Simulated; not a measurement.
# Ir wire along [111], 6 atoms a period: bands by functional and under strain

What gap, if any, does the Ir wire along [111], 6 atoms a period have, and how does it change with the functional and under strain?

Calculated with an electronic-structure code; DFT PBE, plane waves, PAW; relaxation of a wire's period, in the first sound run; inputs show where later runs differ.

### 1. The structure

The cell holds 6 atoms: 6 Ir. Cell: a = 9.537 Å, b = 9.960 Å, c = 6.703 Å, α = 90.0°, β = 90.0°, γ = 90.0°. Vacuum lies along a and b. The structure's axis is c.

### 2. The relaxed wire

Band widths follow the bond lengths, so the wire is relaxed first. The atoms and the third cell vector are free; the box across stays fixed as vacuum. Moments are seeded so that a magnetic state can form if it lies lower. A Fermi-Dirac smearing is set since the result may be a metal. The pressure printed is a third of the stress's trace over the whole box, vacuum included; only the stress along the axis is relaxed.

Contents of input.yaml:

```yaml
crystal:
  lattice:
    - [9.537, 0.0, 0.0]
    - [0.0, 9.96, 0.0]
    - [0.0, 0.0, 6.7030366253]
  atoms:
    - { symbol: Ir, position: [0.356506239, 0.499992057, 0.0], spin: 0.8 }
    - { symbol: Ir, position: [0.499973956, 0.420678759, 0.333333333], spin: 0.8 }
    - { symbol: Ir, position: [0.643441674, 0.658618651, 0.333333333], spin: 0.8 }
    - { symbol: Ir, position: [0.499973956, 0.579305354, 0.666666667], spin: 0.8 }
    - { symbol: Ir, position: [0.643441674, 0.341365462, 0.666666667], spin: 0.8 }
    - { symbol: Ir, position: [0.643441674, 0.499992057, 0.0], spin: 0.8 }
magnetization:
  spin_polarized: true
kpoints:
  mp_grid: { grid: [1, 1, 12] }
scf:
  occupations: { method: fermi_dirac, width: 0.05 }
hamiltonian:
  xc: pbe
relax:
  cell: { fix: [a, b, alpha, beta, gamma] }
  max_steps: 60
```

Command:

```console
> dft run input.yaml --threads 8 --pin off --max-ram 16384MiB --backend cpu --events-out ev --progress --plain --runs-dir out
```

Numbers of over 12 decimals in the logs are rounded to 6 here.

Output:

```text
Engine: dft, x86_64-unknown-linux-gnu
Pseudopotentials: kind: paw
Pseudopotential: Ir, paw, valence charge 17, recommended cutoff 420 eV (normal), Ir.paw
Functional definition: PBE
  parameter kappa = 0.804
  parameter beta = 0.066725
  exchange = pbe_x(kappa = kappa, mu = beta*pi^2/3)
  correlation = pbe_c(beta = beta)
Crystal: 6 atoms, lattice volume = 636.712 Å³
Basis set: ecut = 420 eV, 12441 PW (Γ), exchange–correlation on 128×144×90 points (8 copies of the dense FFT grid, shifted against one another)
Bands: 65, of which v1, the nominal top of the filled ones, is band 51 counted from 1 (50 counted from 0)
Symmetry: 2 space group operations
Space group: P2 (ITA 3), of the structure as read, at distance tolerance 8.6e-5 Å
Magnetic group: BNS 3.1 (UNI 8), of the structure as read, at distance tolerance 8.6e-5 Å
k-points: 7 of 12
Non-local potential: Ir, projectors of the file, l = 0: 3, l = 1: 2, l = 2: 2, l = 3: 1
PAW form: soft (Blöchl's): semilocal exchange-correlation on the pseudo side does not see the compensation charge
PAW one-centre angular grid: Ir, 590 points (default); XC on 64 Gauss nodes
Initial density: superposition of atomic densities (neutral atoms: chi_scale 0, normalization atom)
Starting moments: Σ|m| = 4.8 μB on 6 of 6 sites
Initial wavefunctions: pseudopotential atomic-orbital guess
Functional: x = pbe(κ = 0.804, μ = 0.219515), c = pbe(β = 0.066725)
SCF iter   1: F=—  HF=-71590.410712 eV  |F-HF|=—  |Δ(HF+E_count)|=         —  Δρ=1.46e-2 (↑1.46e-2 ↓1.34e-2)  dr2=8.37e0  dr2_m=1.23e-1  M=4.325 μB ∫|m|=4.354 μB  β_m=0.30  ethr=3.10e-3  ⟨swp⟩=8.1  Hψ=3727  notcnv=0
Mixer restart at iter 1: flushing history
preconditioner: auto → LDOS  [metal: Δε(μ)=0.007 eV  Ē_g=4.065 eV  σ=0.050 eV  W_gap=0.04  n_scr=84 (ndim 8)  ℏωp=10.8 eV  f_vac=0.656  D(μ)=19.54/eV (n_scr^D=152)]
spin=Collinear: LDOS preconditioning applied to the charge; magnetization (m = ρ↑ − ρ↓) channel mixes plain (no charge-response kernel on spin).
SCF iter   2: F=—  HF=-71590.284155 eV  |F-HF|=—  |Δ(HF+E_count)|=   1.27e-1  Δρ=8.49e-3 (↑8.49e-3 ↓7.85e-3)  dr2=2.18e0  dr2_m=5.81e-2  M=4.423 μB ∫|m|=4.457 μB  β_m=0.44  ethr=3.10e-3  ⟨swp⟩=2.1  Hψ=1586  notcnv=0  defer=18
SCF iter   3: F=—  HF=-71591.095793 eV  |F-HF|=—  |Δ(HF+E_count)|=   8.12e-1  Δρ=3.36e-3 (↑3.35e-3 ↓3.36e-3)  dr2=1.05e-1  dr2_m=2.83e-2  M=4.776 μB ∫|m|=4.828 μB  β_m=0.60  ethr=2.14e-3  ⟨swp⟩=2.6  Hψ=1477  notcnv=0  defer=18
SCF iter   4: F=—  HF=-71591.706380 eV  |F-HF|=—  |Δ(HF+E_count)|=         —  Δρ=1.22e-2 (↑1.22e-2 ↓1.21e-2)  dr2=2.08e-1  dr2_m=7.64e-1  M=8.557 μB ∫|m|=8.608 μB  β_m=1.00  ethr=1.03e-4  ⟨swp⟩=3.1  Hψ=1530  notcnv=0  defer=18  κ⁻¹=4.9e-3(r=2)
SCF iter   5: F=—  HF=-71591.631793 eV  |F-HF|=—  |Δ(HF+E_count)|=   7.46e-2  Δρ=5.71e-3 (↑3.83e-3 ↓5.71e-3)  dr2=3.13e-1  dr2_m=9.04e-2  M=9.761 μB ∫|m|=9.883 μB  β_m=0.60  ethr=4.90e-5  ⟨swp⟩=2.7  Hψ=2119  notcnv=0  defer=21
SCF iter   6: F=—  HF=-71591.659241 eV  |F-HF|=—  |Δ(HF+E_count)|=   2.74e-2  Δρ=3.60e-3 (↑3.22e-3 ↓3.60e-3)  dr2=3.54e-2  dr2_m=5.85e-2  M=10.120 μB ∫|m|=10.266 μB  β_m=0.80  ethr=4.90e-5  ⟨swp⟩=2.3  Hψ=1709  notcnv=0  defer=23
SCF iter   7: F=—  HF=-71591.703171 eV  |F-HF|=—  |Δ(HF+E_count)|=   4.39e-2  Δρ=1.62e-3 (↑9.61e-4 ↓1.62e-3)  dr2=1.79e-2  dr2_m=7.21e-3  M=10.464 μB ∫|m|=10.663 μB  β_m=0.87  ethr=3.47e-5  ⟨swp⟩=2.4  Hψ=1664  notcnv=0  defer=23
SCF iter   8: F=—  HF=-71591.708150 eV  |F-HF|=—  |Δ(HF+E_count)|=   4.98e-3  Δρ=6.29e-4 (↑6.29e-4 ↓6.11e-4)  dr2=1.69e-3  dr2_m=1.75e-3  M=10.598 μB ∫|m|=10.841 μB  β_m=0.93  ethr=1.76e-5  ⟨swp⟩=2.0  Hψ=1608  notcnv=0  defer=23
SCF iter   9: F=—  HF=-71591.708264 eV  |F-HF|=—  |Δ(HF+E_count)|=   1.13e-4  Δρ=1.63e-4 (↑1.21e-4 ↓1.63e-4)  dr2=3.32e-4  dr2_m=6.10e-5  M=10.581 μB ∫|m|=10.818 μB  β_m=0.96  ethr=1.66e-6  ⟨swp⟩=2.0  Hψ=1543  notcnv=0  defer=23
SCF iter  10: F=—  HF=-71591.708364 eV  |F-HF|=—  |Δ(HF+E_count)|=   1.00e-4  Δρ=1.26e-4 (↑1.13e-4 ↓1.26e-4)  dr2=1.66e-4  dr2_m=5.78e-5  M=10.580 μB ∫|m|=10.817 μB  β_m=0.78  ethr=3.25e-7  ⟨swp⟩=2.1  Hψ=1480  notcnv=0  defer=23
SCF iter  11: F=—  HF=-71591.708349 eV  |F-HF|=—  |Δ(HF+E_count)|=   1.48e-5  Δρ=5.29e-5 (↑5.29e-5 ↓5.02e-5)  dr2=1.08e-5  dr2_m=1.21e-5  M=10.583 μB ∫|m|=10.822 μB  β_m=0.89  ethr=1.62e-7  ⟨swp⟩=2.0  Hψ=1310  notcnv=0  defer=23
SCF iter  12: F=—  HF=-71591.708353 eV  |F-HF|=—  |Δ(HF+E_count)|=   4.00e-6  Δρ=2.35e-5 (↑1.19e-5 ↓2.35e-5)  dr2=3.32e-6  dr2_m=1.24e-6  M=10.586 μB ∫|m|=10.825 μB  β_m=0.95  ethr=1.06e-8  ⟨swp⟩=2.0  Hψ=1493  notcnv=0  defer=23
SCF iter  13: F=—  HF=-71591.708354 eV  |F-HF|=—  |Δ(HF+E_count)|=   1.29e-6  Δρ=9.68e-6 (↑4.80e-6 ↓9.68e-6)  dr2=6.88e-7  dr2_m=1.53e-7  M=10.585 μB ∫|m|=10.824 μB  β_m=0.94  ethr=3.25e-9  ⟨swp⟩=2.0  Hψ=1431  notcnv=0  defer=23
SCF iter  14: F=—  HF=-71591.708354 eV  |F-HF|=—  |Δ(HF+E_count)|=   1.52e-7  Δρ=5.78e-6 (↑3.02e-6 ↓5.78e-6)  dr2=4.00e-7  dr2_m=6.16e-8  M=10.585 μB ∫|m|=10.824 μB  β_m=0.94  ethr=6.75e-10  ⟨swp⟩=2.0  Hψ=1434  notcnv=0  defer=23
SCF iter  15: F=—  HF=-71591.708354 eV  |F-HF|=—  |Δ(HF+E_count)|=   5.50e-8  Δρ=4.42e-6 (↑1.42e-6 ↓4.42e-6)  dr2=1.28e-7  dr2_m=3.17e-8  M=10.585 μB ∫|m|=10.824 μB  β_m=0.97  ethr=3.92e-10  ⟨swp⟩=2.0  Hψ=1330  notcnv=0  defer=23
SCF iter  16: F=—  HF=-71591.708355 eV  |F-HF|=—  |Δ(HF+E_count)|=   7.55e-8  Δρ=3.24e-6 (↑1.16e-6 ↓3.24e-6)  dr2=5.66e-8  dr2_m=1.70e-8  M=10.585 μB ∫|m|=10.824 μB  β_m=0.98  ethr=1.25e-10  ⟨swp⟩=2.0  Hψ=1571  notcnv=0  defer=23
SCF iter  17: F=-71591.708355 eV  HF=-71591.708355 eV  |F-HF|=2.60e-8  |Δ(HF+E_count)|=   5.31e-8  Δρ=1.86e-6 (↑9.26e-7 ↓1.86e-6)  dr2=3.98e-8  dr2_m=4.85e-9  M=10.585 μB ∫|m|=10.824 μB  ethr=5.55e-11  ⟨swp⟩=2.0  Hψ=3254  notcnv=0
SCF 1 converged in 17 iterations: F = -71591.708355 eV  dr2 = 3.98e-8
  greatest PAW one-centre occupation: 1.002 electrons in one spin orbital (limit 2), on the Ir atom at site 0 (counted from 0), in its partial waves of l = 1
relax step   1: F+E_penalty+E_count = -71591.70835460 eV  Δ(F+E_penalty+E_count) = +0.000e0 eV  max|allowed force component| = 2.801e0 eV/Å  Δτ_max = 0.0000 Å  P = -4.048 GPa  Ω = 636.712 Å³  fix = [a, b, alpha, beta, gamma]  reactions: a -2.715, b -2.752 GPa; alpha -0.004 GPa/rad  (17 SCF iters, dr2 threshold 1.00e-7 eV, accepted)
Crystal: 6 atoms, lattice volume = 613.898 Å³
Basis set: ecut = 420 eV, 11991 PW (Γ), exchange–correlation on 128×144×90 points (8 copies of the dense FFT grid, shifted against one another)
Initial density: handed on by an earlier stage of this run
[...]
relax step  17: F+E_penalty+E_count = -71596.37010392 eV  Δ(F+E_penalty+E_count) = -8.004e-4 eV  max|allowed force component| = 1.975e-2 eV/Å  Δτ_max = 0.0068 Å  P = +0.018 GPa  Ω = 553.745 Å³  energy of the carried Pulay correction = +5.310e-3 eV  fix = [a, b, alpha, beta, gamma]  reactions: a -0.011, b +0.064 GPa; alpha -0.027 GPa/rad  (13 SCF iters, accepted)
relax step  18: F+E_penalty+E_count = -71596.37013279 eV  Δ(F+E_penalty+E_count) = -2.887e-5 eV  max|allowed force component| = 2.657e-3 eV/Å  Δτ_max = 0.0014 Å  P = +0.014 GPa  Ω = 553.793 Å³  energy of the carried Pulay correction = +5.307e-3 eV  fix = [a, b, alpha, beta, gamma]  reactions: a -0.018, b +0.063 GPa; alpha -0.023 GPa/rad  (8 SCF iters, dr2 threshold 2.44e-8 eV, accepted)
Basis set: ecut = 420 eV, 10821 PW (Γ), exchange–correlation on 128×144×80 points (8 copies of the dense FFT grid, shifted against one another)
Initial wavefunctions: pseudopotential atomic-orbital guess (no wavefunctions were taken with the density)
iter 1 solved again at ethr=3.99e-6 eV; its pass at ethr=3.10e-3 eV (dr2=4.07e-3 eV) is discarded
SCF iter   1: F=—  HF=-71596.360977 eV  |F-HF|=—  |Δ(HF+E_count)|=         —  Δρ=1.26e-4 (↑1.26e-4 ↓1.22e-4)  dr2=7.09e-5  dr2_m=2.31e-7  M=1.295 μB ∫|m|=1.343 μB  β_m=0.65  ethr=3.99e-6  ⟨swp⟩=3.1  Hψ=6081  notcnv=0
preconditioner: auto → LDOS  [metal: Δε(μ)=0.005 eV  Ē_g=5.055 eV  σ=0.050 eV  W_gap=0.03  n_scr=38 (ndim 8)  ℏωp=11.6 eV  f_vac=0.682  D(μ)=10.95/eV (n_scr^D=66)]
spin=Collinear: LDOS preconditioning applied to the charge; magnetization (m = ρ↑ − ρ↓) channel mixes plain (no charge-response kernel on spin).
SCF iter   2: F=—  HF=-71596.361234 eV  |F-HF|=—  |Δ(HF+E_count)|=   2.57e-4  Δρ=4.01e-5 (↑4.01e-5 ↓3.88e-5)  dr2=5.53e-6  dr2_m=3.65e-8  M=1.295 μB ∫|m|=1.343 μB  β_m=0.56  ethr=6.95e-8  ⟨swp⟩=3.0  Hψ=1857  notcnv=0
SCF iter   3: F=—  HF=-71596.361241 eV  |F-HF|=—  |Δ(HF+E_count)|=   7.34e-6  Δρ=1.17e-5 (↑1.17e-5 ↓1.10e-5)  dr2=8.33e-7  dr2_m=3.01e-8  M=1.295 μB ∫|m|=1.343 μB  β_m=0.64  ethr=5.42e-9  ⟨swp⟩=2.0  Hψ=1245  notcnv=0
SCF iter   4: F=—  HF=-71596.361242 eV  |F-HF|=—  |Δ(HF+E_count)|=   7.61e-7  Δρ=3.55e-6 (↑3.55e-6 ↓2.59e-6)  dr2=9.80e-8  dr2_m=2.09e-8  M=1.296 μB ∫|m|=1.344 μB  β_m=0.73  ethr=8.17e-10  ⟨swp⟩=2.0  Hψ=1309  notcnv=0
SCF iter   5: F=—  HF=-71596.361242 eV  |F-HF|=—  |Δ(HF+E_count)|=   8.04e-8  Δρ=1.74e-6 (↑1.74e-6 ↓1.50e-6)  dr2=4.33e-8  dr2_m=8.69e-9  M=1.296 μB ∫|m|=1.344 μB  β_m=0.69  ethr=9.61e-11  ⟨swp⟩=2.1  Hψ=1508  notcnv=0
SCF iter   6: F=—  HF=-71596.361242 eV  |F-HF|=—  |Δ(HF+E_count)|=   7.13e-9  Δρ=1.03e-6 (↑1.03e-6 ↓9.48e-7)  dr2=2.73e-9  dr2_m=4.48e-9  M=1.296 μB ∫|m|=1.344 μB  β_m=0.85  ethr=4.24e-11  ⟨swp⟩=2.4  Hψ=1404  notcnv=0
SCF iter   7: F=—  HF=-71596.361242 eV  |F-HF|=—  |Δ(HF+E_count)|=   3.29e-9  Δρ=6.58e-7 (↑5.82e-7 ↓6.58e-7)  dr2=1.39e-9  dr2_m=1.72e-9  M=1.296 μB ∫|m|=1.344 μB  β_m=0.92  ethr=2.68e-12  ⟨swp⟩=3.0  Hψ=1837  notcnv=0
SCF iter   8: F=—  HF=-71596.361242 eV  |F-HF|=—  |Δ(HF+E_count)|=   3.68e-9  Δρ=3.48e-7 (↑3.26e-7 ↓3.48e-7)  dr2=1.03e-9  dr2_m=4.50e-10  M=1.296 μB ∫|m|=1.344 μB  β_m=0.93  ethr=1.36e-12  ⟨swp⟩=3.1  Hψ=1746  notcnv=0
SCF iter   9: F=—  HF=-71596.361242 eV  |F-HF|=—  |Δ(HF+E_count)|=  8.88e-10  Δρ=2.04e-7 (↑2.04e-7 ↓1.51e-7)  dr2=4.88e-10  dr2_m=1.11e-10  M=1.296 μB ∫|m|=1.345 μB  β_m=0.89  ethr=1.01e-12  ⟨swp⟩=2.6  Hψ=1854  notcnv=0
SCF iter  10: F=—  HF=-71596.361242 eV  |F-HF|=—  |Δ(HF+E_count)|=  1.31e-10  Δρ=1.02e-7 (↑8.94e-8 ↓1.02e-7)  dr2=1.43e-10  dr2_m=3.04e-11  M=1.296 μB ∫|m|=1.345 μB  β_m=0.83  ethr=1.00e-12  ⟨swp⟩=2.3  Hψ=1305  notcnv=0
SCF iter  11: F=-71596.361242 eV  HF=-71596.361242 eV  |F-HF|=1.46e-11  |Δ(HF+E_count)|=  1.46e-11  Δρ=4.20e-8 (↑4.20e-8 ↓4.05e-8)  dr2=2.04e-11  dr2_m=4.99e-12  M=1.296 μB ∫|m|=1.345 μB  ethr=1.00e-12  ⟨swp⟩=3.4  Hψ=3125  notcnv=0
SCF 19 converged in 11 iterations: F = -71596.361242 eV  dr2 = 2.04e-11
relax step  19: F+E_penalty+E_count = -71596.36124234 eV  Δ(F+E_penalty+E_count) = +8.890e-3 eV  max|allowed force component| = 2.071e-3 eV/Å  Δτ_max = 0.0000 Å  P = +0.019 GPa  Ω = 553.793 Å³  fix = [a, b, alpha, beta, gamma]  reactions: a -0.013, b +0.069 GPa; alpha -0.023 GPa/rad  stress off target by 1.76e-5 GPa on what of the cell is left free  SCF on the basis re-selected at this cell (its energy is not comparable with the rows above)  (11 SCF iters)
basis re-selected at this cell: Δ(F+E_penalty+E_count) = +8.890e-3 eV, ΔP = +0.005 GPa vs the last step (what re-selecting the basis moved, of the pressure what is left beyond the Pulay correction that the steps carried, after the strain that the cell walked since its last selection, with what the two solves' SCF thresholds leave and, on support functions, any second-order correction that the steps lacked; it is no measure of the basis error at this ecutwfc). The dense FFT grid was sized anew with the basis: this SCF ran on 64×72×40 points, the steps before it on 64×72×45, so part of this shift can come from that change (see relax.cell in the input reference). [rest of the remark cut]
SCF converged after 11 iterations
Magnetization: 1.2964 μB (51.6482 up, 50.3518 down)
Absolute magnetization: 1.3450 μB (∫|ρ↑−ρ↓|, with the PAW one-centre terms)
Spin contamination: 0.0183 ħ² per cell (⟨S²⟩ above its minimum at these occupations)
Per-site moments (μB) at R_I (Å): [(0.113542, 1.007416), (0.146031, 0.997871), (0.189979, 0.997871), (0.146031, 0.997871), (0.189979, 0.997871), (0.113580, 1.007416)]
Free energy (F): -71596.361242 eV
Harris-Foulkes:  -71596.361242 eV  (|F-HF|=1.46e-11)
Internal energy: -71596.268754 eV  (E = F + TS)
E sigma→0 (E₀):  -71596.314998 eV
Entropy (-TS):   -0.092489 eV (-15.415 meV/atom)
Fermi energy:    -0.096898 eV
--- Per-component energies (eV) ---
  E_band       = -3022.955017
  E_kinetic    = 3726.460543
  E_local      = -39085.520779  (includes V_loc(G=0)·N_el)
  E_nonlocal   = 452.316801
  E_hartree    = 17529.216349
  E_xc         = -1590.533237
  E_vxc        = -1776.144447  (∫ρ·V_xc dr)
  E_paw        = -55345.237128  (= ΣΔE_a)
  E_vpaw       = -1398.500722  (= ΣTr[D̂ρ^β])
  E_aug_tail   = 0.000389  (compensation charges beyond the density's cutoff)
  E_ewald      = 2717.028309
  E_smearing   = -0.092489  (= −TS)
  E_closure    = 0.000000  (closes the sum)
  Σ components = -71596.361242   (vs F -71596.361242, Δ=0.00e0)
--- Forces (eV/Å), atoms counted from 1 ---
  atom   1  Ir     0.00051844     0.00000000     0.00000000
  atom   2  Ir     0.00062119     0.00133310     0.00014616
  atom   3  Ir    -0.00068600     0.00207072     0.00105087
  atom   4  Ir     0.00062119    -0.00133310    -0.00014616
  atom   5  Ir    -0.00068600    -0.00207072    -0.00105087
  atom   6  Ir    -0.00038821    -0.00000000     0.00000000
  max |Σ_I F_I| component: 6.06e-7 eV/Å
--- Stress (GPa, compression-positive) ---
       -0.012877       0.000000       0.000000
        0.000000       0.069293       0.022639
        0.000000       0.022639      -0.000018
  P = ⅓ Tr σ = 0.0188 GPa (0.188 kbar)
--- Relaxed structure (18 steps of the walk, 16 accepted, 1 SCFs on fresh bases) ---
  F+E_penalty+E_count = -71596.36124234 eV   max|allowed force component| = 2.071e-3 eV/Å   (the final SCF, on the basis selected at the relaxed cell)
  cell:  # Å, volume = 553.7933 Å³
    - [9.537, 0, 0]
    - [0, 9.96, 0]
    - [0, 0, 5.830107]
  atoms:
    - { symbol: Ir, position: [0.419756, 0.500000, 0] }
    - { symbol: Ir, position: [0.547785, 0.413989, 0.351994] }
    - { symbol: Ir, position: [0.547809, 0.668114, 0.257503] }
    - { symbol: Ir, position: [0.547785, 0.586011, 0.648006] }
    - { symbol: Ir, position: [0.547809, 0.331886, 0.742497] }
    - { symbol: Ir, position: [0.675835, 0.500000, 0] }
```

Elapsed: 56 s, on 8 threads of AMD EPYC 9R45, shared host; peak memory 2 GiB.

Step by step:

```csv
step,energy less that of the first step (eV),largest force component (eV/Å),pressure (GPa),volume (Å³)
1,0.0000,2.8008,-4.05,636.71
2,-2.8456,1.2104,-0.10,613.90
3,-3.0221,0.8934,-0.57,586.45
4,-3.0847,0.2541,0.33,588.29
5,-3.0964,0.0299,0.00,592.06
6,-3.0967,0.0126,0.01,592.62
7,-3.1033,0.1267,0.00,594.78
8,-3.1695,0.2271,-0.31,598.65
9,-3.2910,0.5159,-0.92,597.90
10,-3.6481,1.0679,-1.40,593.24
11,-4.1265,0.7846,-1.17,580.66
12,-4.5554,0.6533,-0.42,563.74
13,-4.6523,0.2657,-0.23,553.49
14,-4.0356,2.8877,2.59,545.41
15,-4.6609,0.0848,-0.05,552.93
16,-4.6599,0.1188,-0.06,555.35
17,-4.6617,0.0197,0.02,553.75
18,-4.6618,0.0027,0.01,553.79
19*,-4.6529,0.0021,0.02,553.79
```

Relaxation steps marked * repeat the geometry before them on a plane-wave basis chosen anew for their cell, so energy and pressure can jump there. Relaxation steps 14, 16 were tried and not accepted.

The run keeps the 2 symmetry operations that it works with, so distortions that break them were not tested.

```
cell as run  before  after   change
      c (Å)   6.703  5.830  -13.0 %
```

The atoms that moved most (Å, along periodic axes as changes of fractional coordinates times the final cell, across vacuum about the mean position):

```csv
atom,dx,dy,dz,length
Ir3,-0.912,0.094,-0.442,1.018
Ir5,-0.912,-0.094,0.442,1.018
Ir1,0.603,0.000,0.000,0.603
Ir4,0.456,0.067,-0.109,0.473
Ir2,0.456,-0.067,0.109,0.473
Ir6,0.309,0.000,0.000,0.309
```

Final coordinates:

```xyz
6
Lattice="9.5370 0.0000 0.0000 0.0000 9.9600 0.0000 0.0000 0.0000 5.8301" Properties=species:S:1:pos:R:3
Ir    4.0032    4.9800    0.0000
Ir    5.2242    4.1233    2.0522
Ir    5.2245    6.6544    1.5013
Ir    5.2242    5.8367    3.7779
Ir    5.2245    3.3056    4.3288
Ir    6.4454    4.9800    0.0000
```

This step gave:

- energy at zero smearing: -71596.3150 eV
- total moment: 1.296 μB
- absolute moment: 1.345 μB
- cell length along the wire: 5.830 Å

Site moment by atom:

| atom | site moment (μB) |
| --- | --- |
| Ir1 | 0.114 |
| Ir2 | 0.146 |
| Ir3 | 0.190 |
| Ir4 | 0.146 |
| Ir5 | 0.190 |
| Ir6 | 0.114 |

The cell's length comes to 5.830 Å with an absolute moment of 1.35 μB a cell. That is -13 % against the start, more than a small adjustment. 2 contacts a cell pass between under 1.1 and over 1.27 times the sum of covalent radii, so the wire has rearranged from the shape that names it.

(Continued in part 2 of 4.)

[Logs are printed without paths, hosts, clocks, repeated set-up lines and the standing remarks that a program may print on its own settings, such as how far it seeks lower states.]

[Hosts, paths, dates, database ids (printed as entryN), source tags and the programs' standing remarks are cut or masked in the printed files.]
